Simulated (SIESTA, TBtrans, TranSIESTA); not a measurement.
# Transport through Ir(111) with the stacking steps -, first of a series

How does the conductance change along a series of junctions, the first being Ir(111) with the stacking steps -? The current runs along the third cell vector; the first and last atoms are layers of the leads.

Program: SIESTA 5.4.2, TranSIESTA 5.4.2 and TBtrans 5.4.2. Level of theory: PBE, numerical atomic orbitals (DZP), PseudoDojo norm-conserving files converted to PSML; Green functions with half-infinite leads, in the first sound run; inputs show where later runs differ. Results are calculated unless marked as measured.

## 1. The structure

The cell holds 14 atoms: 14 Ir. Cell: a = 2.737 Å, b = 2.737 Å, c = 31.281 Å, α = 90.0°, β = 90.0°, γ = 60.0°. Regions: left electrode layer, 3 atoms (3 Ir); scattering region, 8 atoms (8 Ir); right electrode layer, 3 atoms (3 Ir). The structure's axis is c.

Coordinates:

```xyz
14
Lattice="2.7365 0.0000 0.0000 1.3683 2.3699 0.0000 0.0000 0.0000 31.2808" Properties=species:S:1:pos:R:3 pbc="T T T"
Ir    0.0000    0.0000    1.1172
Ir    1.3683    0.7900    3.3515
Ir    2.7365    1.5799    5.5859
Ir    0.0000    0.0000    7.8202
Ir    1.3683    0.7900   10.0546
Ir    2.7365    1.5799   12.2889
Ir    1.3683    0.7900   14.5232
Ir    2.7365    1.5799   16.7576
Ir    0.0000    0.0000   18.9919
Ir    1.3683    0.7900   21.2263
Ir    2.7365    1.5799   23.4606
Ir    0.0000    0.0000   25.6950
Ir    1.3683    0.7900   27.9293
Ir    2.7365    1.5799   30.1637
```

## 2. One principal layer of the lead

First the electrode alone: a periodic run of one principal layer, saved for the self-energies. Its Fermi level is the reference for all that follows.

Input file ELEC.fdf:

```
SystemLabel ELEC
NumberOfAtoms 3
NumberOfSpecies 1
%block ChemicalSpeciesLabel
  1 77 Ir
%endblock ChemicalSpeciesLabel
LatticeConstant 1.0 Ang
%block LatticeVectors
  2.736503 0.000000 0.000000
  1.368252 2.369881 0.000000
  0.000000 0.000000 6.703037
%endblock LatticeVectors
AtomicCoordinatesFormat Ang
%block AtomicCoordinatesAndAtomicSpecies
  0.000000 0.000000 1.117173 1
  1.368252 0.789960 3.351518 1
  2.736503 1.579921 5.585864 1
%endblock AtomicCoordinatesAndAtomicSpecies
XC.Functional GGA
XC.Authors PBE
PAO.BasisSize DZP
PAO.EnergyShift 0.01 Ry
PAO.SplitNorm 0.15
Mesh.Cutoff 300 Ry
ElectronicTemperature 300 K
Spin non-polarized
MaxSCFIterations 200
SCF.MustConverge true
SCF.DM.Tolerance 0.0001
SCF.H.Tolerance 0.001 eV
SCF.Mixer.Method Pulay
SCF.Mixer.Weight 0.05
SCF.Mixer.History 10
WriteMullikenPop 1
%block kgrid.MonkhorstPack
  10 0 0 0.0
  0 10 0 0.0
  0 0 14 0.0
%endblock kgrid.MonkhorstPack
Diag.ParallelOverK true
TS.HS.Save true
TS.DE.Save true
```

On the command line:

```bash
OMP_NUM_THREADS=1 mpirun -n 4 siesta ELEC.fdf > s0.lead.out
```

Output:

```text
[set-up: chosen lines alone; mixer, timer, moment and ruler lines and repeats of a warning are left out throughout]
                           *  WELCOME TO SIESTA  *
reinit: Reading from file ELEC.fdf
reinit: System Label: ELEC
Semicore shell(s) with  8 electrons included in the valence for Ir
%block PAO.Basis                 # Define Basis set
# WARNING: This information might be incomplete!
Ir                    5                    # Species label, number of l-shells
 n=5   0   1                         # n, l, Nzeta
   2.552
   1.000
 n=6   0   2                         # n, l, Nzeta
   5.960      4.325
   1.000      1.000
 n=5   1   1                         # n, l, Nzeta
   3.009
   1.000
 n=6   1   1                         # n, l, Nzeta
   5.960
   1.000
 n=5   2   2                         # n, l, Nzeta
   4.830      3.273
   1.000      1.000
%endblock PAO.Basis
siesta: System type = bulk
initatomlists: Number of atoms, orbitals, and projectors:      3    57    96
redata: Spin configuration                          = none
redata: Mesh Cutoff                                 =   300.0000 Ry
redata: Max. number of SCF Iter                     =      200
Total number of electrons:    51.000000
siesta: k-grid: Number of k-points = 760
Attempting to read DM from file... Failed...
InitMesh: MESH = 30 x 30 x 72 = 64800
InitMesh: Mesh cutoff (required, used) =   300.000   318.877 Ry
[...]
iscf     Eharris(eV)        E_KS(eV)     FreeEng(eV)     dDmax    Ef(eV) dHmax(eV)
   scf:    1    -9450.890556    -9392.293867    -9392.298752  1.847895  0.755101  8.622790
   scf:    2    -9394.086833    -9393.201112    -9393.206111  0.062303  0.562540  7.822397
   scf:    3    -9399.392249    -9397.331845    -9397.338547  0.584366 -1.341195  0.091643
   scf:    4    -9397.335403    -9397.334639    -9397.341278  0.014755 -1.286039  0.225988
   scf:    5    -9397.340208    -9397.337570    -9397.344208  0.020800 -1.313720  0.012367
   scf:    6    -9397.337230    -9397.337438    -9397.344041  0.002280 -1.304071  0.050246
   scf:    7    -9397.337673    -9397.337591    -9397.344213  0.003571 -1.316808  0.007224
   scf:    8    -9397.337596    -9397.337593    -9397.344212  0.000196 -1.317236  0.006413
   scf:    9    -9397.337593    -9397.337593    -9397.344214  0.000697 -1.319376  0.000790
mix: Pulay -- inversion failed, > SVD [rank/size] 4 / 8
   scf:   10    -9397.337593    -9397.337593    -9397.344214  0.000107 -1.318980  0.002190
   scf:   11    -9397.337593    -9397.337593    -9397.344214  0.000058 -1.319153  0.001757
   scf:   12    -9397.337593    -9397.337593    -9397.344214  0.000137 -1.319542  0.000893
   scf:   13    -9397.337592    -9397.337593    -9397.344214  0.000099 -1.319856  0.000010
SCF Convergence by DM+H criterion
max |DM_out - DM_in|         :     0.0000986492
max |H_out - H_in|      (eV) :     0.0000102169
SCF cycle converged after 13 iterations
[...]
siesta: E_KS(eV) =            -9397.3376
[...]
Max    0.000011    constrained
[...]
siesta: Final energy (eV):
siesta:  Band Struct. =   -1629.778564
siesta:       Kinetic =    2622.055575
siesta:       Hartree =    1211.945550
siesta:         Edftu =       0.000000
siesta:       Eso     =       0.000000
siesta:    Ext. field =       0.000000
siesta:         Exch. =   -1671.471693
siesta:         Corr. =    -111.625447
siesta:     Bulk bias =       0.000000
siesta:   Exch.-corr. =   -1783.097141
siesta:  Ion-electron =   -5404.592903
siesta:       Ion-ion =   -6043.648674
siesta:       Ekinion =       0.000000
siesta: D3 dispersion =       0.000000
siesta:         Total =   -9397.337593
siesta:         Fermi =      -1.319856
[...]
WARNING: BASIS_ENTHALPY and BASIS_HARRIS_ENTHALPY files are deprecated. They will be removed in future releases.
[...]
Mulliken Atomic Populations:
Atom #   charge [q] valence [e]  Species
     1     0.000000   17.000000  Ir
     2    -0.000000   17.000000  Ir
     3     0.000000   17.000000  Ir
--------------------
 Total    -0.000000
[...]
Job completed
Job completed
```

Run time: 16 s. Hardware: 4 MPI ranks of Arm Neoverse V1, shared host; peak memory 0.65 GiB.

Numbers from this step:

| Item | Value |
| --- | --- |
| free energy | -9397.3442 eV |
| Fermi energy | -1.320 eV |
| orbitals | 57 |
| largest coupling past the next principal layer | 0 eV |

SIESTA lists orbital radii in bohr. The longest on the lead's atoms, 5.96 bohr, is 3.15 Å, so two such orbitals overlap up to 6.31 Å; the nearest atoms of layers two apart are 9.08 Å apart. The projectors of the pseudopotentials let the Hamiltonian reach a little farther than the overlap.

A principal layer may touch only the next one. The stored Hamiltonian has no element past the next layer.

## 3. Self-consistent junction, 0 V, 14 atoms, case reversed stacking steps 1

This step: PBE, numerical atomic orbitals (DZP), PseudoDojo norm-conserving files converted to PSML; open system by non-equilibrium Green functions (TranSIESTA 5.4.2).

The scattering region is made self-consistent with the leads attached; the density comes from a contour in the complex plane, and the charge is free to flow in or out.

Input file DEV.fdf:

```
SystemLabel DEV
NumberOfAtoms 14
NumberOfSpecies 1
%block ChemicalSpeciesLabel
  1 77 Ir
%endblock ChemicalSpeciesLabel
LatticeConstant 1.0 Ang
%block LatticeVectors
  2.736503 0.000000 0.000000
  1.368252 2.369881 0.000000
  0.000000 0.000000 31.280838
%endblock LatticeVectors
AtomicCoordinatesFormat Ang
%block AtomicCoordinatesAndAtomicSpecies
  0.000000 0.000000 1.117173 1
  1.368252 0.789960 3.351518 1
  2.736503 1.579921 5.585864 1
  0.000000 0.000000 7.820209 1
  1.368252 0.789960 10.054555 1
  2.736503 1.579921 12.288900 1
  1.368252 0.789960 14.523246 1
  2.736503 1.579921 16.757592 1
  0.000000 0.000000 18.991937 1
  1.368252 0.789960 21.226283 1
  2.736503 1.579921 23.460628 1
  0.000000 0.000000 25.694974 1
  1.368252 0.789960 27.929319 1
  2.736503 1.579921 30.163665 1
%endblock AtomicCoordinatesAndAtomicSpecies
XC.Functional GGA
XC.Authors PBE
PAO.BasisSize DZP
PAO.EnergyShift 0.01 Ry
PAO.SplitNorm 0.15
Mesh.Cutoff 300 Ry
ElectronicTemperature 300 K
Spin non-polarized
MaxSCFIterations 200
SCF.MustConverge true
SCF.DM.Tolerance 0.002
SCF.H.Tolerance 0.03 eV
TS.SCF.DM.Tolerance 0.0001
TS.SCF.H.Tolerance 2.205e-04 Ry
SCF.Mixer.Method Pulay
SCF.Mixer.Weight 0.05
SCF.Mixer.History 10
WriteMullikenPop 1
%block kgrid.MonkhorstPack
  10 0 0 0.0
  0 10 0 0.0
  0 0 2 0.0
%endblock kgrid.MonkhorstPack
%block TS.Elecs
  Left
  Right
%endblock TS.Elecs
%block TS.Elec.Left
  HS ELEC.TSHS
  DM-init bulk
  chemical-potential Left
  semi-inf-direction -A3
  electrode-position 1
  bulk true
  Eta 0.0001 eV
  Out-of-core true
  tbt.Out-of-core false
%endblock TS.Elec.Left
%block TS.Elec.Right
  HS ELEC.TSHS
  DM-init bulk
  chemical-potential Right
  semi-inf-direction +A3
  electrode-position end -1
  bulk true
  Eta 0.0001 eV
  Out-of-core true
  tbt.Out-of-core false
%endblock TS.Elec.Right
%block TS.ChemPots
  Left
  Right
%endblock TS.ChemPots
%block TS.ChemPot.Left
  mu V/2
  contour.eq
    begin
      C-Left
      T-Left
    end
%endblock TS.ChemPot.Left
%block TS.Contour.C-Left
  part circle
  from -120.0 eV + V/2 to -10 kT + V/2
  points 40
  method g-legendre
%endblock TS.Contour.C-Left
%block TS.Contour.T-Left
  part tail
  from prev to inf
  points 10
  method g-fermi
%endblock TS.Contour.T-Left
%block TS.ChemPot.Right
  mu -V/2
  contour.eq
    begin
      C-Right
      T-Right
    end
%endblock TS.ChemPot.Right
%block TS.Contour.C-Right
  part circle
  from -120.0 eV - V/2 to -10 kT - V/2
  points 40
  method g-legendre
%endblock TS.Contour.C-Right
%block TS.Contour.T-Right
  part tail
  from prev to inf
  points 10
  method g-fermi
%endblock TS.Contour.T-Right
TS.Elecs.Neglect.Principal true
TS.Contours.Eq.Pole 2.5 eV
%block TS.Contours.nEq
  neq
%endblock TS.Contours.nEq
%block TS.Contour.nEq.neq
  part line
  from -|V|/2 - 5 kT to |V|/2 + 5 kT
  delta 0.02 eV
  method mid-rule
%endblock TS.Contour.nEq.neq
Diag.ParallelOverK true
SaveElectrostaticPotential true
DM.UseSaveDM true
SolutionMethod transiesta
TS.Voltage 0 eV
TS.SCF.dQ.Converge false
TS.Contours.nEq.Eta 0.005 eV
```

On the command line:

```bash
OMP_NUM_THREADS=1 mpirun -n 4 siesta DEV.fdf > s0.scf0.out
```

Output:

```text
[set-up: chosen lines alone; mixer, timer, moment and ruler lines and repeats of a warning are left out throughout]
                           *  WELCOME TO SIESTA  *
reinit: Reading from file DEV.fdf
reinit: System Label: DEV
Semicore shell(s) with  8 electrons included in the valence for Ir
# WARNING: This information might be incomplete!
siesta: System type = bulk
initatomlists: Number of atoms, orbitals, and projectors:     14   266   448
redata: Spin configuration                          = none
redata: Mesh Cutoff                                 =   300.0000 Ry
redata: Max. number of SCF Iter                     =      200
Total number of electrons:   238.000000
siesta: k-grid: Number of k-points = 116
Electrode: Left has very few k-points in the semi-infinite direction, at least 20 is recommended.
ts: Voltage                                         =    0.0000 Volts
ts: Electronic temperature                          =  300.000000 K
ts: Solution method                                 =    BTD
ts:           >> Electrodes <<
ts: >> Left
ts:   Semi-infinite direction for electrode         = negative wrt. E3
ts:   Chemical shift                                =    0.000000 eV
ts:   Electronic temperature                        =  300.000000 K
ts:   Bulk H, S in electrode region                 =    T
ts: >> Right
ts:   Semi-infinite direction for electrode         = positive wrt. E3
ts:   Chemical shift                                =    0.000000 eV
ts:   Electronic temperature                        =  300.000000 K
ts:   Bulk H, S in electrode region                 =    T
ts:            >> Residual contour <<
ts:    Number of poles                              =   16
ts:          >> Equilibrium contour <<
 Left principal cell is perfect!
 Right principal cell is perfect!
Attempting to read DM, EDM from TSDE file... Failed...
Attempting to read DM from file... Failed...
transiesta: Initialization run using siesta
InitMesh: MESH = 30 x 30 x 360 = 324000
InitMesh: Mesh cutoff (required, used) =   300.000   366.058 Ry
[...]
iscf     Eharris(eV)        E_KS(eV)     FreeEng(eV)     dDmax    Ef(eV) dHmax(eV)
   scf:    1   -44101.234505   -43829.678513   -43829.702499  1.848943  0.777109 26.904822
   scf:    2   -43479.546595   -43721.318427   -43721.346929  0.167338  0.104778184.832409
   scf:    3   -43708.626638   -43819.819585   -43819.846540  0.228653  0.571689 78.770870
   scf:    4   -43821.056704   -43820.461329   -43820.488337  0.010980  0.596739 76.096347
   scf:    5   -43857.313763   -43843.771136   -43843.800548  0.460412 -1.814202 55.099885
   scf:    6   -43857.134009   -43853.092920   -43853.122580  0.144494 -2.568894 14.273651
   scf:    7   -43853.761616   -43853.507546   -43853.537077  0.006655 -2.541622 12.184760
   scf:    8   -43854.076973   -43854.123802   -43854.152358  0.016615 -2.539714  0.839536
   scf:    9   -43853.407097   -43853.876117   -43853.904007  0.009134 -2.545371  7.836649
   scf:   10   -43854.204081   -43854.108139   -43854.136554  0.005984 -2.540644  1.586637
   scf:   11   -43848.692665   -43852.210425   -43852.237158  0.020822 -2.568248 24.083239
   scf:   12   -43852.069923   -43853.900175   -43853.929374  0.031180 -2.555561  8.589232
   scf:   13   -43854.110320   -43854.016082   -43854.045184  0.002949 -2.562299  5.946441
   scf:   14   -43854.137536   -43854.141908   -43854.170621  0.006498 -2.564559  0.149026
   scf:   15   -43854.141668   -43854.141913   -43854.170643  0.000369 -2.564919  0.140751
   scf:   16   -43854.141772   -43854.141942   -43854.170657  0.000247 -2.566265  0.113761
   scf:   17   -43854.138535   -43854.140963   -43854.169715  0.000388 -2.564777  0.553656
   scf:   18   -43854.142068   -43854.141988   -43854.170706  0.000458 -2.567588  0.018198
SCF Convergence by DM+H criterion
max |DM_out - DM_in|         :     0.0004584337
max |H_out - H_in|      (eV) :     0.0181983779
SCF cycle converged after 18 iterations
[...]
*  WELCOME TO TRANSIESTA  *
[...]
transiesta: Initializing bulk DM in electrodes.
[...]
transiesta: Charge distribution, target =    238.00000
Total charge                  [Q]  :    237.99855
Device                        [D]  :    135.50604
Left                          [E1] :    50.50633
Left                 / device [C1] :     0.49248
Right                         [E2] :    50.50633
Right                / device [C2] :     0.49370
Other                         [O]  :      0.49367
Excess charge                [dQ]  : -1.44826E-03
ts-q:         D        E1        C1        E2        C2         dQ
ts-q:   135.577    50.506     0.502    50.506     0.515  0.100E+00
[...]
iscf     Eharris(eV)        E_KS(eV)     FreeEng(eV)     dDmax    Ef(eV) dHmax(eV)
ts-scf:    1   -50043.019142   -50042.530480   -50042.530480  0.012604 -2.567588  3.396163
ts-q:   134.565    50.506     0.446    50.506     0.366 -0.112E+01
ts-scf:    2   -49979.250217   -50030.616818   -50030.616818  0.089124 -2.567588 47.614196
ts-q:   135.512    50.506     0.497    50.506     0.484 -0.142E-02
ts-scf:    3   -50046.443938   -50041.751616   -50041.751616  0.070414 -2.567588  2.531173
ts-q:   135.498    50.506     0.490    50.506     0.494 -0.108E-01
ts-scf:    4   -50041.872649   -50041.853137   -50041.853137  0.006349 -2.567588  0.849638
ts-q:   135.500    50.506     0.496    50.506     0.498 -0.463E-03
ts-scf:    5   -50042.216907   -50042.032795   -50042.032795  0.003427 -2.567588  0.556495
ts-q:   135.504    50.506     0.495    50.506     0.497  0.176E-02
ts-scf:    6   -50041.973499   -50042.002278   -50042.002278  0.000871 -2.567588  0.059599
ts-q:   135.505    50.506     0.495    50.506     0.496  0.236E-02
ts-scf:    7   -50041.986261   -50041.993926   -50041.993926  0.000562 -2.567588  0.027033
ts-q:   135.506    50.506     0.494    50.506     0.495  0.180E-02
ts-scf:    8   -50041.950458   -50041.972550   -50041.972550  0.000427 -2.567588  0.045286
ts-q:   135.505    50.506     0.494    50.506     0.495  0.784E-03
ts-scf:    9   -50041.964387   -50041.969121   -50041.969121  0.000121 -2.567588  0.018647
ts-q:   135.506    50.506     0.494    50.506     0.495  0.133E-02
ts-scf:   10   -50041.971157   -50041.969800   -50041.969800  0.000163 -2.567588  0.034458
ts-q:   135.503    50.506     0.494    50.506     0.495 -0.144E-02
ts-scf:   11   -50042.008650   -50041.991169   -50041.991169  0.000536 -2.567588  0.185516
ts-q:   135.506    50.506     0.494    50.506     0.495  0.940E-03
ts-scf:   12   -50041.987860   -50041.988064   -50041.988064  0.000187 -2.567588  0.004347
ts-q:   135.505    50.506     0.494    50.506     0.495  0.897E-03
ts-scf:   13   -50041.988878   -50041.988498   -50041.988498  0.000018 -2.567588  0.003119
ts-q:   135.505    50.506     0.494    50.506     0.495  0.925E-03
ts-scf:   14   -50041.989540   -50041.989001   -50041.989001  0.000039 -2.567588  0.001636
SCF Convergence by DM+H criterion
max |DM_out - DM_in|         :     0.0000387669
max |H_out - H_in|      (eV) :     0.0016357374
     Q(TS) - Q(dev)          :     0.0009251132
SCF cycle converged after 14 iterations
[...]
siesta: E_KS(eV) =           -43854.1714
[...]
Max    0.286243    constrained
[...]
Max    0.285180    constrained
[...]
transiesta: Charge distribution, target =    238.00000
Total charge                  [Q]  :    238.00093
Device                        [D]  :    135.50548
Left                          [E1] :    50.50633
Left                 / device [C1] :     0.49423
Right                         [E2] :    50.50633
Right                / device [C2] :     0.49488
Other                         [O]  :      0.49367
Excess charge                [dQ]  :  9.25113E-04
[...]
siesta: Final energy (eV):
siesta:  Band Struct. =   -7906.696471
siesta:       Kinetic =   12236.720930
siesta:       Hartree =    5354.829844
siesta:         Edftu =       0.000000
siesta:       Eso     =       0.000000
siesta:    Ext. field =       0.000000
siesta:         Exch. =   -7800.241709
siesta:         Corr. =    -520.924117
siesta:     Bulk bias =       0.000000
siesta:   Exch.-corr. =   -8321.165826
siesta:  Ion-electron =  -24921.058221
siesta:       Ion-ion =  -28203.498174
siesta:       Ekinion =       0.000000
siesta: D3 dispersion =       0.000000
siesta:         Total =  -43854.171446
ts:         E-dN  =       0.000000
ts:     Band Stru =   -4517.496663
ts:       Kinetic =    7003.343889
ts:      Ion-elec =  -25875.498735
ts:         Total =  -50041.989001
siesta:         Fermi =      -2.567588
siesta: Atomic forces (eV/Ang):
siesta:      1    0.000000   -0.000000   -0.005175
siesta:      2   -0.000002    0.000002    0.012658
siesta:      3   -0.000001   -0.000003    0.252412
siesta:      4   -0.000001   -0.000001    0.058829
siesta:      5    0.000001    0.000004   -0.109720
siesta:      6   -0.000030   -0.000022   -0.268339
siesta:      7    0.000030    0.000021    0.285180
siesta:      8   -0.000001   -0.000003    0.088244
siesta:      9    0.000002    0.000001   -0.105045
siesta:     10   -0.000001    0.000002    0.022229
siesta:     11    0.000000   -0.000003    0.057713
siesta:     12    0.000004    0.000002   -0.286243
siesta:     13   -0.000002    0.000002   -0.007856
siesta:     14    0.000002   -0.000001    0.005271
siesta: ----------------------------------------
siesta:    Tot    0.000001    0.000000    0.000159
[...]
WARNING: BASIS_ENTHALPY and BASIS_HARRIS_ENTHALPY files are deprecated. They will be removed in future releases.
[...]
Mulliken Atomic Populations:
Atom #   charge [q] valence [e]  Species
     1     0.000000   17.000000  Ir
     2    -0.000013   17.000013  Ir
     3    -0.000268   17.000268  Ir
     4    -0.000056   17.000056  Ir
     5     0.008693   16.991307  Ir
     6    -0.008838   17.008838  Ir
     7    -0.008620   17.008620  Ir
     8     0.008756   16.991244  Ir
     9     0.000364   16.999636  Ir
    10    -0.000886   17.000886  Ir
    11     0.000550   16.999450  Ir
    12    -0.000607   17.000607  Ir
    13     0.000001   16.999999  Ir
    14     0.000000   17.000000  Ir
--------------------
 Total    -0.000925
[...]
Job completed
Job completed
```

Elapsed: 2.2 min, on 4 MPI ranks; peak memory 0.93 GiB.

This step gave:

```yaml
orbitals: 266
excess_charge_of_the_open_region: 9.25e-4 e
```

The open region is not held to a fixed charge; it ends 9.3e-4 electron over neutrality, which is small.

(Part 1 of 4 ends here.)

[Logs are printed without paths, hosts, clocks, repeated set-up lines and the standing remarks that a program may print on its own settings, such as how far it seeks lower states.]

[Hosts, paths, dates, database ids (printed as entryN), source tags and the programs' standing remarks are cut or masked in the printed files.]

[The hand estimate by Mott's formula is printed only where it lies within 25 % of the full integral.]
